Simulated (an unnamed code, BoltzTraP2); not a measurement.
# Ba2TeSe (invented, alpha-NaFeO2 type): band edges, effective masses and transport

How do electrons and holes move in Ba2TeSe (invented, alpha-NaFeO2 type)? Find the band edges, their curvature and the transport coefficients against doping.

Main program and level: unnamed code; DFT PBEsol, scalar-relativistic, plane waves, PAW.

### 1. The structure

It takes space group R-3m (No. 166, trigonal). Conventional cell: a = 4.872 Å, b = 4.872 Å, c = 23.868 Å, α = 90.00°, β = 90.00°, γ = 120.00°. Nearest to Se lie 6 Ba at 3.45 Å. Nearest to Te lie 6 Ba at 3.45 Å. Nearest to Ba lie 3 Se at 3.45 Å and 3 Te at 3.45 Å. Farther neighbours and most contacts between anions are not listed.

### 2. A first look on a coarse mesh

A cheap first run: it tells metal from semiconductor and sets the mesh and the occupations of what follows.

The input, input.yaml:

```yaml
crystal:
  lattice:
    - [2.435983, 1.406415, 7.955887]
    - [-2.435983, 1.406415, 7.955887]
    - [0.0, -2.812831, 7.955887]
  atoms:
    - { symbol: Se, position: [1.0, 0.0, 0.0] }
    - { symbol: Te, position: [0.5, 0.5, 0.5] }
    - { symbol: Ba, position: [0.25, 0.25, 0.25] }
    - { symbol: Ba, position: [0.75, 0.75, 0.75] }
kpoints:
  mp_grid: { grid: [6, 6, 6] }
hamiltonian:
  xc: pbesol
scf:
  occupations: { method: gaussian, width: 0.1 }
output:
  forces: true
  stress: true
  eigenvalues: true
```

Started as:

```sh
> dft run input.yaml --threads 2 --pin off --max-ram 5120MiB --backend cpu --events-out ev --progress --plain --runs-dir out
```

Numbers of over 12 decimals in the logs are rounded to 6 here.

Log:

```text
basis.fft_grid_basis auto: the FFT boxes are laid along the combinations [[1, 0, -1], [0, 1, -1], [0, 0, 1]] of the cell's own vectors, 4.872, 4.872 and 8.438 Å long. The dense box has 36×36×60 points. Along the cell's own vectors, as sized, it would have 60×60×60, 2.78 times as many. Of the 12 symmetry operations that the crystal satisfies within crystal.symmetry.tolerance (time reversal apart; of a slab, those that [...]
Engine: dft, x86_64-unknown-linux-gnu
Pseudopotentials: kind: paw
Pseudopotential: Se, paw, valence charge 16, recommended cutoff 420 eV (normal), Se.paw
Pseudopotential: Te, paw, valence charge 16, recommended cutoff 420 eV (normal), Te.paw
Pseudopotential: Ba, paw, valence charge 10, recommended cutoff 420 eV (normal), Ba.paw
Functional definition: PBEsol
  exchange = pbesol_x
  correlation = pbesol_c
Crystal: 4 atoms, lattice volume = 163.541 Å³
Basis set: ecut = 420 eV, 3207 PW (Γ), FFT grids on a1−a3, a2−a3, a3, exchange–correlation on 72×72×120 points (8 copies of the dense FFT grid, shifted against one another)
Bands: 32, of which v1, the nominal top of the filled ones, is band 26 counted from 1 (25 counted from 0)
Symmetry: 12 space group operations
Space group: R-3m (ITA 166), of the structure as read, at distance tolerance 5.5e-5 Å
k-points: 32 of 216
Non-local potential: Se, projectors of the file, l = 0: 2, l = 1: 2, l = 2: 3, l = 3: 1
Non-local potential: Te, projectors of the file, l = 0: 2, l = 1: 2, l = 2: 2, l = 3: 2
Non-local potential: Ba, projectors of the file, l = 0: 3, l = 1: 2, l = 2: 2, l = 3: 2
PAW form: soft (Blöchl's): semilocal exchange-correlation on the pseudo side does not see the compensation charge
PAW frozen core: Se, regenerated for the run's functional, and the local potential with it (the file was generated under x = pbe(κ = 0.804, μ = 0.219515), c = pbe(β = 0.066725))
PAW frozen core: Te, regenerated for the run's functional, and the local potential with it (the file was generated under x = pbe(κ = 0.804, μ = 0.219515), c = pbe(β = 0.066725))
PAW frozen core: Ba, regenerated for the run's functional, and the local potential with it (the file was generated under x = pbe(κ = 0.804, μ = 0.219515), c = pbe(β = 0.066725))
PAW one-centre angular grid: Se, 590 points (default); XC on 64 Gauss nodes
PAW one-centre angular grid: Te, 590 points (default); XC on 64 Gauss nodes
PAW one-centre angular grid: Ba, 194 points (default); XC on 64 Gauss nodes
Initial density: superposition of atomic densities (neutral atoms: chi_scale 0, normalization atom), corrected by the library's trained network
Initial wavefunctions: pseudopotential atomic-orbital guess
Functional: x = pbesol(κ = 0.804, μ = 0.123457), c = pbesol(β = 0.046)
SCF iter   1: F=—  HF=-24058.482911 eV  |F-HF|=—  |Δ(HF+E_count)|=         —  Δρ=2.41e-3  dr2=2.48e-2  ethr=1.77e-3  ⟨swp⟩=10.4  Hψ=5421  notcnv=0
preconditioner: auto → Resta (q_TF=auto, 2.254 Å⁻¹)  ε∞=3.0  [insulator: Δε(μ)=1.643 eV  Ē_g=10.993 eV  σ=0.100 eV  W_gap=1.00  n_scr=28 (ndim 8)  ℏωp=15.4 eV  f_vac=0.022  D(μ)=0.00/eV (n_scr^D=0)  ε∞_Penn≈3.0]
SCF iter   2: F=—  HF=-24058.476118 eV  |F-HF|=—  |Δ(HF+E_count)|=   6.79e-3  Δρ=1.01e-3  dr2=2.68e-3  ethr=4.76e-5  ⟨swp⟩=2.0  Hψ=1637  notcnv=0  defer=1
SCF iter   3: F=—  HF=-24058.475820 eV  |F-HF|=—  |Δ(HF+E_count)|=   2.98e-4  Δρ=4.40e-4  dr2=4.01e-4  ethr=5.16e-6  ⟨swp⟩=2.0  Hψ=1796  notcnv=0
automatic band count: iteration 3 solves 31 bands in place of 32: the levels show a gap, and the empty bands left out lie too high to hold charge; the band table lists the bands solved (type scf.n_extra_bands for more)
SCF iter   4: F=—  HF=-24058.475882 eV  |F-HF|=—  |Δ(HF+E_count)|=   6.20e-5  Δρ=1.46e-4  dr2=4.21e-5  ethr=7.72e-7  ⟨swp⟩=2.4  Hψ=1502  notcnv=0
SCF iter   5: F=—  HF=-24058.475901 eV  |F-HF|=—  |Δ(HF+E_count)|=   1.96e-5  Δρ=3.22e-5  dr2=1.48e-6  ethr=8.09e-8  ⟨swp⟩=2.1  Hψ=1797  notcnv=0
SCF iter   6: F=—  HF=-24058.475903 eV  |F-HF|=—  |Δ(HF+E_count)|=   2.05e-6  Δρ=7.81e-6  dr2=1.62e-7  ethr=2.84e-9  ⟨swp⟩=2.6  Hψ=1562  notcnv=0
SCF iter   7: F=-24058.475903 eV  HF=-24058.475903 eV  |F-HF|=5.44e-9  |Δ(HF+E_count)|=   1.66e-7  Δρ=1.57e-6  dr2=4.97e-9  ethr=1.92e-10  ⟨swp⟩=9.8  Hψ=4771  notcnv=0
SCF 1 converged in 7 iterations: F = -24058.475903 eV  dr2 = 4.97e-9
  greatest PAW one-centre occupation: 1.000 electrons in one spin orbital (limit 2), on the Se atom at site 0 (counted from 0), in its partial waves of l = 2
SCF converged after 7 iterations
Free energy (F): -24058.475903 eV
Harris-Foulkes:  -24058.475903 eV  (|F-HF|=5.44e-9)
Internal energy: -24058.475903 eV  (E = F + TS)
E sigma→0 (E₀):  -24058.475903 eV
Fermi energy:    6.776460 eV
--- Per-component energies (eV) ---
  E_band       = -796.433007
  E_kinetic    = 636.028914
  E_local      = -5017.429764  (includes V_loc(G=0)·N_el)
  E_nonlocal   = -784.135532
  E_hartree    = 2540.335401
  E_xc         = -561.014740
  E_vxc        = -474.231894  (∫ρ·V_xc dr)
  E_paw        = -16733.942121  (= ΣΔE_a)
  E_vpaw       = -237.335175  (= ΣTr[D̂ρ^β])
  E_aug_tail   = -0.000844  (compensation charges beyond the density's cutoff)
  E_ewald      = -4140.003351
  E_core_change = 1.686132  (= ΣΔE_core)
  E_smearing   = -0.000000  (= −TS)
  E_closure    = 0.000000  (closes the sum)
  Σ components = -24058.475903   (vs F -24058.475903, Δ=0.00e0)
--- Forces (eV/Å), atoms counted from 1 ---
  atom   1  Se     0.00000000     0.00000000    -0.00000000
  atom   2  Te     0.00000000     0.00000000     0.00000000
  atom   3  Ba     0.00000000    -0.00000002     0.71717841
  atom   4  Ba    -0.00000000     0.00000002    -0.71717841
  max |Σ_I F_I| component: 6.51e-29 eV/Å
--- Stress (GPa, compression-positive) ---
       -1.767674       0.000000      -0.000000
        0.000000      -1.767674       0.000000
       -0.000000       0.000000      -1.767853
  P = ⅓ Tr σ = -1.7677 GPa (-17.677 kbar)
--- Band table (eV; the first three rows and the last of 32) ---
  k-point 0: bands = [... 22 lower, 4.9139, 5.9145, 5.9165, 5.9165, 8.6285, 9.0977, 9.1227, 9.1227, ... 1 higher]
  k-point 1: bands = [... 22 lower, 4.9745, 5.1886, 5.6972, 5.7424, 8.8687, 9.2084, 9.6031, 9.6330, ... 1 higher]
  k-point 2: bands = [... 22 lower, 5.0930, 5.1184, 5.3204, 5.4589, 8.5977, 9.3517, 10.1144, 10.5556, ... 1 higher]
  k-point 31: bands = [... 22 lower, 5.2841, 5.2841, 5.3827, 5.3827, 9.0970, 9.3036, 9.6926, 9.6926, ... 1 higher]
```

Wall time 1.9 s (2 threads of AMD EPYC 9R45, shared host); peak memory 0.57 GiB; 3.6 s of CPU time.

Numbers from this step:

```yaml
free_energy: -24058.4759 eV
pressure: -1.768 GPa
energy_per_atom: -6014.6190 eV
volume_per_atom: 40.89 Å³
vbm_k: 0, 0, 0
cbm_k: 0, -0.5, -0.5
gap_on_the_ground_state_mesh: 1.721 eV
direct_gap_on_the_ground_state_mesh: 2.008 eV
```

Force by atom:

| atom | x (eV/Å) | y (eV/Å) | z (eV/Å) | size |
| --- | --- | --- | --- | --- |
| Se1 | 0.000 | 0.000 | 0.000 | 0.000 |
| Te2 | 0.000 | 0.000 | 0.000 | 0.000 |
| Ba3 | 0.000 | 0.000 | 0.717 | 0.717 |
| Ba4 | 0.000 | 0.000 | -0.717 | 0.717 |

The cell starts stretched (-1.8 GPa), and the mesh shows a gap of 1.72 eV.

### 3. Rough relaxation

The start is far from rest, so a rough relaxation on the coarse mesh comes first.

input.yaml: that of step 2 with these lines changed.

```diff
@@ -20 +20,6 @@
   eigenvalues: true
+relax:
+  adjacent_minimum: "off"
+  f_tol: 0.05
+  max_steps: 80
+  cell: { stress_tol: 0.5 }
```

Log:

```text
[...]
Crystal: 4 atoms, lattice volume = 163.541 Å³
Basis set: ecut = 420 eV, 3207 PW (Γ), FFT grids on a1−a3, a2−a3, a3, exchange–correlation on 72×72×120 points (8 copies of the dense FFT grid, shifted against one another)
Bands: 32, of which v1, the nominal top of the filled ones, is band 26 counted from 1 (25 counted from 0)
Symmetry: 12 space group operations
[...]
k-points: 32 of 216
[...]
SCF iter   1: F=—  HF=-24058.482911 eV  |F-HF|=—  |Δ(HF+E_count)|=         —  Δρ=2.41e-3  dr2=2.48e-2  ethr=1.77e-3  ⟨swp⟩=10.4  Hψ=5421  notcnv=0
[...]
SCF iter   7: F=-24058.475903 eV  HF=-24058.475903 eV  |F-HF|=5.44e-9  |Δ(HF+E_count)|=   1.64e-7  Δρ=1.58e-6  dr2=5.01e-9  ethr=1.92e-10  ⟨swp⟩=11.2  Hψ=5392  notcnv=0
SCF 1 converged in 7 iterations: F = -24058.475903 eV  dr2 = 5.01e-9
[...]
relax step   1: F+E_penalty+E_count = -24058.47590350 eV  Δ(F+E_penalty+E_count) = +0.000e0 eV  max|allowed force component| = 7.172e-1 eV/Å  Δτ_max = 0.0000 Å  P = -1.768 GPa  Ω = 163.541 Å³  (7 SCF iters, dr2 threshold 1.00e-7 eV, accepted)
Crystal: 4 atoms, lattice volume = 155.418 Å³
Basis set: ecut = 420 eV, 2973 PW (Γ), FFT grids on a1−a3, a2−a3, a3, exchange–correlation on 72×72×120 points (8 copies of the dense FFT grid, shifted against one another)
[...]
iter 1 solved again at ethr=2.12e-4 eV; its pass at ethr=3.10e-3 eV (dr2=1.10e-1 eV) is discarded
[...]
SCF iter   7: F=-24058.581678 eV  HF=-24058.581678 eV  |F-HF|=1.80e-8  |Δ(HF+E_count)|=   1.06e-6  Δρ=4.79e-6  dr2=7.59e-8  ethr=7.69e-10  ⟨swp⟩=8.7  Hψ=5877  notcnv=0
SCF 2 converged in 7 iterations: F = -24058.581678 eV  dr2 = 7.59e-8
relax step   2: F+E_penalty+E_count = -24058.58167769 eV  Δ(F+E_penalty+E_count) = -1.058e-1 eV  max|allowed force component| = 5.314e-1 eV/Å  Δτ_max = 0.1950 Å  P = -0.499 GPa  Ω = 155.418 Å³  energy of the carried Pulay correction = +3.931e-4 eV  (7 SCF iters, dr2 threshold 4.00e-7 eV, accepted)
Crystal: 4 atoms, lattice volume = 155.505 Å³
[...]
SCF iter   6: F=-24058.621865 eV  HF=-24058.621865 eV  |F-HF|=2.11e-8  |Δ(HF+E_count)|=   1.21e-6  Δρ=6.93e-6  dr2=1.84e-7  ethr=7.69e-10  ⟨swp⟩=8.7  Hψ=5854  notcnv=0
SCF 3 converged in 6 iterations: F = -24058.621865 eV  dr2 = 1.84e-7
relax step   3: F+E_penalty+E_count = -24058.62186466 eV  Δ(F+E_penalty+E_count) = -4.019e-2 eV  max|allowed force component| = 3.987e-2 eV/Å  Δτ_max = 0.0718 Å  P = -0.507 GPa  Ω = 155.505 Å³  energy of the carried Pulay correction = +3.888e-4 eV  (6 SCF iters, dr2 threshold 4.00e-7 eV, accepted)
[...]
relax step   4: F+E_penalty+E_count = -24058.62562489 eV  Δ(F+E_penalty+E_count) = -3.760e-3 eV  max|allowed force component| = 6.578e-3 eV/Å  Δτ_max = 0.0062 Å  P = -0.137 GPa  Ω = 153.871 Å³  energy of the carried Pulay correction = +4.703e-4 eV  (5 SCF iters, dr2 threshold 4.00e-7 eV, accepted)
Basis set: ecut = 420 eV, 2961 PW (Γ), FFT grids on a1−a3, a2−a3, a3, exchange–correlation on 64×64×120 points (8 copies of the dense FFT grid, shifted against one another)
[...]
SCF iter   4: F=-24058.625163 eV  HF=-24058.625163 eV  |F-HF|=1.90e-9  |Δ(HF+E_count)|=   1.64e-8  Δρ=1.09e-6  dr2=3.05e-9  ethr=7.69e-12  ⟨swp⟩=6.2  Hψ=5712  notcnv=0
SCF 5 converged in 4 iterations: F = -24058.625163 eV  dr2 = 3.05e-9
relax step   5: F+E_penalty+E_count = -24058.62516294 eV  Δ(F+E_penalty+E_count) = +4.620e-4 eV  max|allowed force component| = 6.572e-3 eV/Å  Δτ_max = 0.0000 Å  P = -0.138 GPa  Ω = 153.871 Å³  stress off target by 1.48e-1 GPa  SCF on the basis re-selected at this cell (its energy is not comparable with the rows above)  (4 SCF iters)
basis re-selected at this cell: Δ(F+E_penalty+E_count) = +4.620e-4 eV, ΔP = -0.001 GPa vs the last step (what re-selecting the basis moved, of the pressure what is left beyond the Pulay correction that the steps carried, after the strain that the cell walked since its last selection, with what the two solves' SCF thresholds leave and, on support functions, any second-order correction that the steps lacked; it is no measure of the basis error at this ecutwfc). The dense FFT grid was sized anew with the basis: this SCF ran on 32×32×60 points, the steps before it on 36×36×60, so part of this shift can come from that change (see relax.cell in the input reference). [rest of the remark cut]
SCF converged after 4 iterations
Free energy (F): -24058.625163 eV
[...]
Internal energy: -24058.625163 eV  (E = F + TS)
E sigma→0 (E₀):  -24058.625163 eV
Fermi energy:    7.403202 eV
[...]
--- Forces (eV/Å), atoms counted from 1 ---
  atom   1  Se    -0.00000000     0.00000000     0.00000000
  atom   2  Te     0.00000000    -0.00000000     0.00000000
  atom   3  Ba     0.00000000    -0.00000000     0.00657214
  atom   4  Ba    -0.00000000     0.00000000    -0.00657214
  max |Σ_I F_I| component: 3.78e-30 eV/Å
--- Stress (GPa, compression-positive) ---
       -0.148207       0.000000      -0.000000
        0.000000      -0.148207      -0.000000
       -0.000000      -0.000000      -0.116687
  P = ⅓ Tr σ = -0.1377 GPa (-1.377 kbar)
--- Band table (eV; the first three rows and the last of 32) ---
  k-point 0: bands = [... 22 lower, 5.3242, 6.5096, 6.6410, 6.6410, 9.4278, 9.7484, 9.7484, 9.7602, ... 2 higher]
  k-point 1: bands = [... 22 lower, 5.3893, 5.8587, 6.2859, 6.4532, 9.4866, 9.9367, 10.2707, 10.3243, ... 2 higher]
  k-point 2: bands = [... 22 lower, 5.5000, 5.6885, 5.8866, 6.1750, 9.2174, 9.9400, 10.9247, 11.1910, ... 2 higher]
  k-point 31: bands = [... 22 lower, 5.5383, 5.5383, 6.2346, 6.2346, 9.7770, 9.9464, 10.3719, 10.3719, ... 2 higher]
--- Relaxed structure (4 steps of the walk, 4 accepted, 1 SCFs on fresh bases) ---
  F+E_penalty+E_count = -24058.62516294 eV   max|allowed force component| = 6.572e-3 eV/Å   (the final SCF, on the basis selected at the relaxed cell)
  cell:  # Å, volume = 153.8713 Å³
    - [2.384622, 1.376762, 7.811385]
    - [-2.384622, 1.376762, 7.811385]
    - [0, -2.753524, 7.811385]
  atoms:
    - { symbol: Se, position: [1.0, 5.551115123125783e-17, 5.551115123125783e-17] }
    - { symbol: Te, position: [0.500000, 0.500000, 0.5] }
    - { symbol: Ba, position: [0.254900, 0.254900, 0.254900] }
    - { symbol: Ba, position: [0.745100, 0.745100, 0.745100] }
```

It took 9.3 s on 2 threads; peak memory 0.61 GiB; 18 s of CPU time.

Step by step:

| step | energy less that of the first step (eV) | largest force component (eV/Å) | pressure (GPa) | volume (Å³) |
| --- | --- | --- | --- | --- |
| 1 | 0.0000 | 0.7172 | -1.77 | 163.54 |
| 2 | -0.1058 | 0.5314 | -0.50 | 155.42 |
| 3 | -0.1460 | 0.0399 | -0.51 | 155.50 |
| 4 | -0.1497 | 0.0066 | -0.14 | 153.87 |
| 5* | -0.1493 | 0.0066 | -0.14 | 153.87 |

Relaxation steps marked * repeat the geometry before them on a plane-wave basis chosen anew for their cell, so energy and pressure can jump there.

Forces are held to the 12 operations that the run works with; a distortion that breaks them can't arise in this run.

| conventional cell, symmetrised | before | after | change |
| --- | --- | --- | --- |
| a (Å) | 4.872 | 4.769 | -2.1 % |
| b (Å) | 4.872 | 4.769 | -2.1 % |
| c (Å) | 23.868 | 23.434 | -1.8 % |
| volume (Å³/atom) | 40.89 | 38.47 | -5.9 % |

The atoms that moved most (Å, as changes of fractional coordinates times the final cell):

| atom | dx | dy | dz | length |
| --- | --- | --- | --- | --- |
| Ba4 | 0.000 | 0.000 | -0.115 | 0.115 |
| Ba3 | 0.000 | 0.000 | 0.115 | 0.115 |

Numbers from this step:

| Quantity | Value |
| --- | --- |
| free energy | -24058.6252 eV |
| pressure | -0.1377 GPa |
| energy per atom | -6014.6563 eV |
| volume per atom | 38.47 Å³ |
| gap on the ground-state mesh | 1.527 eV |
| direct gap on the ground-state mesh | 1.842 eV |

The relaxation ends with a largest force component of 0.0066 eV/Å and a pressure of -0.14 GPa.

### 4. Relaxing the structure

Band edges move by tens of meV for each per cent of volume, so cell and ions are relaxed before anything is read from the bands.

The input, input.yaml:

```yaml
crystal:
  lattice:
    - [2.3846218443, 1.3767619001, 7.8113848544]
    - [-2.3846218443, 1.3767619001, 7.8113848544]
    - [0.0, -2.753524291, 7.8113847679]
  atoms:
    - { symbol: Se, position: [1.0, 0.0, 0.0] }
    - { symbol: Te, position: [0.5, 0.5, 0.5] }
    - { symbol: Ba, position: [0.2549000724, 0.2549000724, 0.2549000724] }
    - { symbol: Ba, position: [0.7450999276, 0.7450999276, 0.7450999276] }
kpoints:
  mp_grid: { grid: [9, 9, 9] }
hamiltonian:
  xc: pbesol
scf:
  occupations: { method: gaussian, width: 0.02 }
output:
  forces: true
  stress: true
  eigenvalues: true
relax:
  adjacent_minimum: "off"
  f_tol: 0.005
  max_steps: 80
  cell: { stress_tol: 0.05 }
```

Log:

```text
[...]
Crystal: 4 atoms, lattice volume = 153.871 Å³
Basis set: ecut = 420 eV, 2961 PW (Γ), FFT grids on a1−a3, a2−a3, a3, exchange–correlation on 64×64×120 points (8 copies of the dense FFT grid, shifted against one another)
Bands: 32, of which v1, the nominal top of the filled ones, is band 26 counted from 1 (25 counted from 0)
Symmetry: 12 space group operations
[...]
--- Relaxed structure (4 steps of the walk, 4 accepted, 1 SCFs on fresh bases) ---
[...]
cell:  # Å, volume = 153.2659 Å³
    - [2.380488, 1.374375, 7.807696]
    - [-2.380488, 1.374375, 7.807696]
    - [0, -2.748751, 7.807696]
  atoms:
    - { symbol: Se, position: [1.0, -5.551115123125783e-17, 0.0] }
    - { symbol: Te, position: [0.500000, 0.500000, 0.5] }
    - { symbol: Ba, position: [0.254951, 0.254951, 0.254951] }
    - { symbol: Ba, position: [0.745049, 0.745049, 0.745049] }
[key lines of the parts left out:]
SCF converged after 4 iterations
Free energy (F): -24058.625993 eV
Fermi energy:    7.459377 eV
P = ⅓ Tr σ = -0.0017 GPa (-0.017 kbar)
```

Wall time 21 s (2 threads); peak memory 0.75 GiB.

The steps of the relaxation:

| step | energy less that of the first step (eV) | largest force component (eV/Å) | pressure (GPa) | volume (Å³) |
| --- | --- | --- | --- | --- |
| 1 | 0.0000 | 0.0071 | -0.14 | 153.87 |
| 2 | -0.0003 | 0.0074 | 0.02 | 153.15 |
| 3 | -0.0003 | 0.0058 | 0.01 | 153.24 |
| 4 | -0.0003 | 0.0001 | 0.00 | 153.27 |
| 5* | -0.0003 | 0.0001 | 0.00 | 153.27 |

Relaxation steps marked * repeat the geometry before them on a plane-wave basis chosen anew for their cell, so energy and pressure can jump there.

The run keeps the 12 symmetry operations that it works with, so distortions that break them were not tested.

| conventional cell, symmetrised | before | after | change |
| --- | --- | --- | --- |
| a (Å) | 4.769 | 4.761 | -0.2 % |
| b (Å) | 4.769 | 4.761 | -0.2 % |
| c (Å) | 23.434 | 23.423 | -0.0 % |
| volume (Å³/atom) | 38.47 | 38.32 | -0.4 % |

This step gave:

```
free energy                         : -24058.6260 eV
pressure                            : -0.001746 GPa
energy per atom                     : -6014.6565 eV
volume per atom                     : 38.32 Å³
CBM k                               : 0.1111, -0.4444, -0.4444
gap on the ground-state mesh        : 1.547 eV
direct gap on the ground-state mesh : 1.861 eV
```

The cell shrank by 0.4 % in volume.

(Continued in part 2 of 3.)

[Launcher and loader lines and one remark on files are left out of these logs.]

[Logs are printed without paths, hosts, clocks, repeated set-up lines and the standing remarks that a program may print on its own settings, such as how far it seeks lower states.]

[Hosts, paths, dates, database ids (printed as entryN), source tags and the programs' standing remarks are cut or masked in the printed files.]
